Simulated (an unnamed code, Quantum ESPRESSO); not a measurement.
# 1T-TaSSe, 1 layer: response to a perpendicular field, part 4 of 6

How does 1T-TaSSe, 1 layer respond to a gate-like field without added charge?

Quantum ESPRESSO 7.5; plane-wave DFT, PBE, GBRV ultrasoft pseudopotentials; geometry and cross-check by the unnamed code with PAW datasets.

So far. Step 6 (Self-consistent run: field 0.1 V/Å): The dipole goes from -0.0232 to 0.0065 e Å, 0.2963 e Å per V/Å. Step 7 (Electrostatic potential): The slope in the vacuum is 0.100 eV/Å for an applied 0.10 V/Å, as it should be.

### Step 8. SCF with pw.x: field 0.2 V/Å

Input file f2.in:

```
&control
  prefix = 'f2'
  outdir = './out'
  pseudo_dir = './pseudo'
  calculation = 'scf'
  tprnfor = .true.
  tefield = .true.
  dipfield = .true.
/
&system
  ibrav = 0
  nat = 3
  ntyp = 3
  ecutwfc = 40
  ecutrho = 200
  occupations = 'smearing'
  smearing = 'fd'
  degauss = 0.004
  edir = 3
  emaxpos = 0.97
  eopreg = 0.04
  eamp = 0.00388938
/
&electrons
  conv_thr = 1e-09
  mixing_beta = 0.4
  electron_maxstep = 120
  mixing_mode = 'plain'
  startingpot = 'file'
/
ATOMIC_SPECIES
  Se  78.9710  se_pbe_v1.uspp.F.UPF
  Ta  180.9479  ta_pbe_v1.uspp.F.UPF
  S   32.0600  s_pbe_v1.4.uspp.F.UPF
CELL_PARAMETERS angstrom
  3.44261524062094 0.00000000000000 0.00000000000000
  -1.72130762031047 2.98139225383321 -0.00000000000000
  0.00000000000000 -0.00000000000000 20.62453841440000
ATOMIC_POSITIONS crystal
  Se  0.666666666667 0.333333333333 0.423085762222
  Ta  -0.000000000000 -0.000000000000 0.505136831914
  S   0.333333333333 0.666666666667 0.577144980564
K_POINTS automatic
  12 12 1 0 0 0
```

Started as:

```console
$ cp -r out/f0.save out/f2.save
$ OMP_NUM_THREADS=1 mpirun -n 4 pw.x -nk 4 -in f2.in > f2.out
```

The program printed:

```text
[banner, memory and clock lines left out]
Program PWSCF v.7.5 starts
[...]
number of electrons       =        25.00
     number of Kohn-Sham states=           17
     kinetic-energy cutoff     =      40.0000  Ry
     charge density cutoff     =     200.0000  Ry
[...]
number of k points=    74  Fermi-Dirac smearing, width (Ry)=  0.0040
[...]
Dense  grid:    68341 G-vectors     FFT dimensions: (  30,  30, 180)
[...]
The initial density is read from file :
[...]
negative rho (up, down):  9.713E-02 0.000E+00
[...]
Starting wfcs are   21 randomized atomic wfcs
[...]
negative rho (up, down):  9.712E-02 0.000E+00
[...]
estimated scf accuracy    <       0.03519540 Ry
[...]
negative rho (up, down):  9.711E-02 0.000E+00
[...]
estimated scf accuracy    <       0.37089950 Ry
[...]
negative rho (up, down):  9.711E-02 0.000E+00
[...]
estimated scf accuracy    <       0.00066568 Ry
[...]
negative rho (up, down):  9.712E-02 0.000E+00
[...]
estimated scf accuracy    <       0.00004279 Ry
[...]
negative rho (up, down):  9.712E-02 0.000E+00
[...]
estimated scf accuracy    <       0.00000238 Ry
[...]
negative rho (up, down):  9.713E-02 0.000E+00
[...]
estimated scf accuracy    <       0.00000061 Ry
[...]
negative rho (up, down):  9.713E-02 0.000E+00
[...]
estimated scf accuracy    <       0.00000007 Ry
[...]
negative rho (up, down):  9.713E-02 0.000E+00
[...]
estimated scf accuracy    <       0.00000002 Ry
[...]
negative rho (up, down):  9.713E-02 0.000E+00
[...]
estimated scf accuracy    <          3.8E-09 Ry
[...]
negative rho (up, down):  9.713E-02 0.000E+00
[...]
Computed dipole along edir(3) :
        Dipole                0.0680 Ry au,          0.1729 Debye
        Dipole field          0.0006 Ry au,
        E field amplitude [Ha a.u.]:  3.8894E-03
        Potential amp.        0.2463 Ry
        Total length         37.4157 bohr
[...]
the Fermi energy is    -0.3587 ev
!    total energy              =    -209.78127220 Ry
     estimated scf accuracy    <          2.5E-10 Ry
     smearing contrib. (-TS)   =      -0.00122105 Ry
     internal energy E=F+TS    =    -209.78005115 Ry
[...]
one-electron contribution =    -906.52759215 Ry
     hartree contribution      =     452.88872870 Ry
     xc contribution           =     -80.38507894 Ry
     ewald contribution        =     324.24437976 Ry
     electric field correction =      -0.00048852 Ry
     convergence has been achieved in  10 iterations
     negative rho (up, down):  9.713E-02 0.000E+00
[...]
Total force =     0.001672     Total SCF correction =     0.000091
[...]
```

Read from the output:

| Property | Result |
| --- | --- |
| free energy | -2854.2196 eV |
| energy at zero smearing | -2854.2113 eV |
| Fermi energy | -0.3587 eV |
| dipole along the normal | 0.03600 e·Å |

The dipole goes from -0.0232 to 0.0360 e Å, 0.2957 e Å per V/Å.

### Step 9. Potential by pp.x

Input file f2.pot.in:

```
&inputpp
  prefix = 'f2'
  outdir = './out'
  filplot = 'f2.pot.dat'
  plot_num = 11
/
```

Started as:

```console
$ OMP_NUM_THREADS=1 mpirun -n 4 pp.x -in f2.pot.in > f2.pot.out
```

Read from the output:

* slope of the potential above: 0.2000 eV/Å
* upper vacuum line continued to the top atoms, over the Fermi level: 4.821 eV
* slope of the potential below: 0.2000 eV/Å
* lower vacuum line continued to the bottom atoms, over the Fermi level: 4.820 eV

The slope in the vacuum is 0.200 eV/Å for an applied 0.20 V/Å, as it should be.

### Step 10. Band structure: field 0.2 V/Å

Input file f2.bands.in:

```
&control
  prefix = 'f2.bands'
  outdir = './out'
  pseudo_dir = './pseudo'
  calculation = 'bands'
  tefield = .true.
  dipfield = .true.
/
&system
  ibrav = 0
  nat = 3
  ntyp = 3
  ecutwfc = 40
  ecutrho = 200
  occupations = 'smearing'
  smearing = 'fd'
  degauss = 0.004
  edir = 3
  emaxpos = 0.97
  eopreg = 0.04
  eamp = 0.00388938
  nbnd = 18
/
&electrons
  conv_thr = 1e-07
  mixing_beta = 0.4
  electron_maxstep = 120
  mixing_mode = 'local-TF'
/
ATOMIC_SPECIES
  Se  78.9710  se_pbe_v1.uspp.F.UPF
  Ta  180.9479  ta_pbe_v1.uspp.F.UPF
  S   32.0600  s_pbe_v1.4.uspp.F.UPF
CELL_PARAMETERS angstrom
  3.44261524062094 0.00000000000000 0.00000000000000
  -1.72130762031047 2.98139225383321 -0.00000000000000
  0.00000000000000 -0.00000000000000 20.62453841440000
ATOMIC_POSITIONS crystal
  Se  0.666666666667 0.333333333333 0.423085762222
  Ta  -0.000000000000 -0.000000000000 0.505136831914
  S   0.333333333333 0.666666666667 0.577144980564
K_POINTS crystal_b
4
  0.0000000000 0.0000000000 0.0000000000 14
  0.5000000000 0.0000000000 0.0000000000 14
  0.3333333333 0.3333333333 0.0000000000 14
  0.0000000000 0.0000000000 0.0000000000 1
```

Started as:

```console
$ cp -r out/f2.save out/f2.bands.save
$ cp out/f2.xml out/f2.bands.xml
$ OMP_NUM_THREADS=1 mpirun -n 4 pw.x -nk 4 -in f2.bands.in > f2.bands.out
```

The program printed:

```text
[banner, memory and clock lines left out]
Program PWSCF v.7.5 starts
[citation notice left out]

[...]
bravais-lattice index     =            0
     lattice parameter (alat)  =       6.5056  a.u.
     unit-cell volume          =    1428.5270 (a.u.)^3
     number of atoms/cell      =            3
     number of atomic types    =            3
     number of electrons       =        25.00
     number of Kohn-Sham states=           18
     kinetic-energy cutoff     =      40.0000  Ry
     charge density cutoff     =     200.0000  Ry
     Exchange-correlation=  SLA  PW   PBX  PBC
                           (   1   4   3   4   0   0   0)

[...]
PseudoPot. # 1 for Se read from file:
     ./pseudo/se_pbe_v1.uspp.F.UPF
     Pseudo is Ultrasoft + core correction, Zval =  6.0
     Generated by new atomic code, or converted to UPF format
     Using radial grid of  877 points,  6 beta functions with:
                l(1) =   0
                l(2) =   0
                l(3) =   1
                l(4) =   1
                l(5) =   2
                l(6) =   2
     Q(r) pseudized with  8 coefficients,  rinner =    1.300   1.300   1.300
                                                       1.300   1.300

     PseudoPot. # 2 for Ta read from file:
     ./pseudo/ta_pbe_v1.uspp.F.UPF
     Pseudo is Ultrasoft + core correction, Zval = 13.0
     Generated by new atomic code, or converted to UPF format
     Using radial grid of  921 points,  7 beta functions with:
                l(1) =   0
                l(2) =   0
                l(3) =   1
                l(4) =   1
                l(5) =   2
                l(6) =   2
                l(7) =   3
     Q(r) pseudized with  6 coefficients,  rinner =    1.300   1.300   1.300
                                                       1.300   1.300   1.300
                                                       1.300

     PseudoPot. # 3 for S  read from file:
     ./pseudo/s_pbe_v1.4.uspp.F.UPF
     Pseudo is Ultrasoft + core correction, Zval =  6.0
     Generated by new atomic code, or converted to UPF format
     Using radial grid of  907 points,  6 beta functions with:
                l(1) =   0
                l(2) =   0
                l(3) =   1
                l(4) =   1
                l(5) =   2
                l(6) =   2
     Q(r) pseudized with  8 coefficients,  rinner =    1.300   1.300   1.300
                                                       1.300   1.300

     atomic species   valence    mass     pseudopotential
     Se                6.00    78.97100     Se( 1.00)
     Ta               13.00   180.94790     Ta( 1.00)
     S                 6.00    32.06000     S ( 1.00)

     No symmetry found

[...]
number of k points=    43  Fermi-Dirac smearing, width (Ry)=  0.0040
[...]
Dense  grid:    68341 G-vectors     FFT dimensions: (  30,  30, 180)

     Smooth grid:    48751 G-vectors     FFT dimensions: (  27,  27, 160)

     The potential is recalculated from file :
     ./out/f2.bands.save/charge-density

     negative rho (up, down):  9.713E-02 0.000E+00

     Adding external electric field

     Computed dipole along edir(3) :
        Dipole                0.0680 Ry au,          0.1729 Debye
        Dipole field          0.0006 Ry au,

        E field amplitude [Ha a.u.]:  3.8894E-03
        Potential amp.        0.2463 Ry
        Total length         37.4157 bohr

     Starting wfcs are   21 randomized atomic wfcs

     Band Structure Calculation
     Davidson diagonalization with overlap

     ethr =  4.00E-10,  avg # of iterations = 53.3

     End of band structure calculation

          k = 0.0000 0.0000 0.0000 (  6211 PWs)   bands (ev):

   -69.3411 -35.7509 -35.7509 -35.7393 -15.0387 -13.7542  -6.4521  -3.9998
    -3.9998  -2.9851  -0.7729  -0.7729  -0.2682  -0.2682  -0.0381   2.9434
     3.5418   3.5418

          k = 0.0357 0.0206 0.0000 (  6177 PWs)   bands (ev):

   -69.3410 -35.7535 -35.7514 -35.7386 -15.0213 -13.7505  -6.4306  -4.0777
    -3.9915  -2.9189  -1.0214  -0.9108  -0.2051  -0.1270   0.0523   2.9669
     3.4437   3.5322

[...]
```

Band numbers count within the set of bands kept for display. Electronic bands along the path, in eV, zero at the Fermi level; # counts the bands kept:

```
  point     #3     #4     #5     #6     #7    #8    #9   #10
      Γ  -3.64  -2.63  -0.41  -0.41   0.09  0.09  0.32  3.30
halfway  -3.90  -3.47  -2.13  -1.71  -0.51  1.46  1.54  3.28
      M  -4.16  -3.70  -2.81  -1.74  -1.06  2.21  2.69  4.12
halfway  -4.03  -3.83  -3.30  -2.87   0.08  2.00  2.22  3.60
      K  -5.00  -3.52  -3.49  -3.44   1.26  1.44  1.48  4.01
halfway  -4.29  -3.39  -2.81  -2.02   0.21  0.80  2.11  3.16
      Γ  -3.64  -2.63  -0.41  -0.41   0.09  0.09  0.32  3.30
```

Upper empty bands that drop with the field can be states of the vacuum, held by the sawtooth; they depend on the cell's width.

### Step 11. Self-consistent run: field -0.2 V/Å

f3.in, as its differences from the input of step 8:

```diff
@@ -1,3 +1,3 @@
 &control
-  prefix = 'f2'
+  prefix = 'f3'
   outdir = './out'
@@ -21,3 +21,3 @@
   eopreg = 0.04
-  eamp = 0.00388938
+  eamp = -0.00388938
 /
```

Started as:

```console
$ cp -r out/f0.save out/f3.save
$ OMP_NUM_THREADS=1 mpirun -n 4 pw.x -nk 4 -in f3.in > f3.out
```

The program printed:

```text
[banner, memory and clock lines left out]
Program PWSCF v.7.5 starts
[...]
number of electrons       =        25.00
     number of Kohn-Sham states=           17
     kinetic-energy cutoff     =      40.0000  Ry
     charge density cutoff     =     200.0000  Ry
[...]
number of k points=    74  Fermi-Dirac smearing, width (Ry)=  0.0040
[...]
Dense  grid:    68341 G-vectors     FFT dimensions: (  30,  30, 180)
[...]
The initial density is read from file :
[...]
negative rho (up, down):  9.713E-02 0.000E+00
[...]
Starting wfcs are   21 randomized atomic wfcs
[...]
negative rho (up, down):  9.713E-02 0.000E+00
[...]
estimated scf accuracy    <       0.03572856 Ry
[...]
negative rho (up, down):  9.712E-02 0.000E+00
[...]
estimated scf accuracy    <       0.33734367 Ry
[...]
negative rho (up, down):  9.712E-02 0.000E+00
[...]
estimated scf accuracy    <       0.00039634 Ry
[...]
negative rho (up, down):  9.712E-02 0.000E+00
[...]
estimated scf accuracy    <       0.00001500 Ry
[...]
negative rho (up, down):  9.713E-02 0.000E+00
[...]
estimated scf accuracy    <       0.00000087 Ry
[...]
negative rho (up, down):  9.713E-02 0.000E+00
[...]
estimated scf accuracy    <       0.00000100 Ry
[...]
negative rho (up, down):  9.713E-02 0.000E+00
[...]
estimated scf accuracy    <       0.00000014 Ry
[...]
negative rho (up, down):  9.713E-02 0.000E+00
[...]
estimated scf accuracy    <          5.8E-09 Ry
[...]
negative rho (up, down):  9.713E-02 0.000E+00
[...]
estimated scf accuracy    <          4.9E-09 Ry
[...]
negative rho (up, down):  9.713E-02 0.000E+00
[...]
Computed dipole along edir(3) :
        Dipole               -0.1554 Ry au,         -0.3949 Debye
        Dipole field         -0.0014 Ry au,
        E field amplitude [Ha a.u.]: -3.8894E-03
        Potential amp.       -0.1888 Ry
        Total length         37.4157 bohr
[...]
the Fermi energy is    -0.4025 ev
!    total energy              =    -209.78195079 Ry
     estimated scf accuracy    <          7.0E-10 Ry
     smearing contrib. (-TS)   =      -0.00120061 Ry
     internal energy E=F+TS    =    -209.78075018 Ry
[...]
one-electron contribution =    -906.59770406 Ry
     hartree contribution      =     452.95939113 Ry
     xc contribution           =     -80.38582073 Ry
     ewald contribution        =     324.24437976 Ry
     electric field correction =      -0.00099628 Ry
     convergence has been achieved in  10 iterations
     negative rho (up, down):  9.713E-02 0.000E+00
[...]
Total force =     0.001162     Total SCF correction =     0.000178
[...]
```

Read from the output:

| Quantity | Value |
| --- | --- |
| free energy | -2854.2288 eV |
| energy at zero smearing | -2854.2207 eV |
| Fermi energy | -0.4025 eV |
| dipole along the normal | -0.08222 e·Å |

The dipole goes from -0.0232 to -0.0822 e Å, 0.2953 e Å per V/Å.

### Step 12. Electrostatic potential

Input file f3.pot.in:

```
&inputpp
  prefix = 'f3'
  outdir = './out'
  filplot = 'f3.pot.dat'
  plot_num = 11
/
```

Started as:

```console
$ OMP_NUM_THREADS=1 mpirun -n 4 pp.x -in f3.pot.in > f3.pot.out
```

Numbers from this step:

| Quantity | Value |
| --- | --- |
| slope of the potential above | -0.2000 eV/Å |
| upper vacuum line continued to the top atoms, over the Fermi level | 5.201 eV |
| slope of the potential below | -0.2000 eV/Å |
| lower vacuum line continued to the bottom atoms, over the Fermi level | 4.387 eV |

The slope in the vacuum is -0.200 eV/Å for an applied -0.20 V/Å, as it should be.

Each curve counts from the Fermi level of its own run.

The runs together. The potential energy by z:

```
z (Å)  potential at 0 V/Å (eV)  potential at 0.1 V/Å (eV)  potential at 0.2 V/Å (eV)  potential at -0.2 V/Å (eV)
    0                     4.70                       4.32                       3.95                        5.46
    1                     4.60                       3.94                       3.28                        5.93
    2                     4.60                       4.04                       3.48                        5.73
    3                     4.60                       4.14                       3.68                        5.53
    4                     4.60                       4.24                       3.87                        5.33
    5                     4.60                       4.34                       4.07                        5.13
    6                     4.59                       4.42                       4.26                        4.92
    7                     4.33                       4.26                       4.18                        4.48
    8                   -0.983                     -1.000                      -1.02                      -0.948
    9                    -12.5                      -12.5                      -12.5                       -12.5
   10                    -6.61                      -6.61                      -6.62                       -6.60
   11                    -6.61                      -6.61                      -6.61                       -6.62
   12                    -10.9                      -10.9                      -10.9                       -11.0
   13                     3.65                       3.68                       3.72                        3.57
   14                     4.95                       5.07                       5.19                        4.72
   15                     5.01                       5.22                       5.44                        4.58
   16                     5.01                       5.32                       5.64                        4.38
   17                     5.01                       5.42                       5.84                        4.18
   18                     5.01                       5.52                       6.04                        3.98
   19                     5.01                       5.62                       6.24                        3.78
   20                     5.00                       5.66                       6.33                        3.66
```

(Continued in part 5 of 6.)

[Logs are printed without paths, hosts, clocks, repeated set-up lines and the standing remarks that a program may print on its own settings, such as how far it seeks lower states.]

[Hosts, paths, dates, database ids (printed as entryN), source tags and the programs' standing remarks are cut or masked in the printed files.]

[Maps of the electrostatic potential energy from the unnamed code leave out the sawtooth potential of an applied field or a dipole correction, so their vacuum need not be flat; planar profiles and work functions include it.]
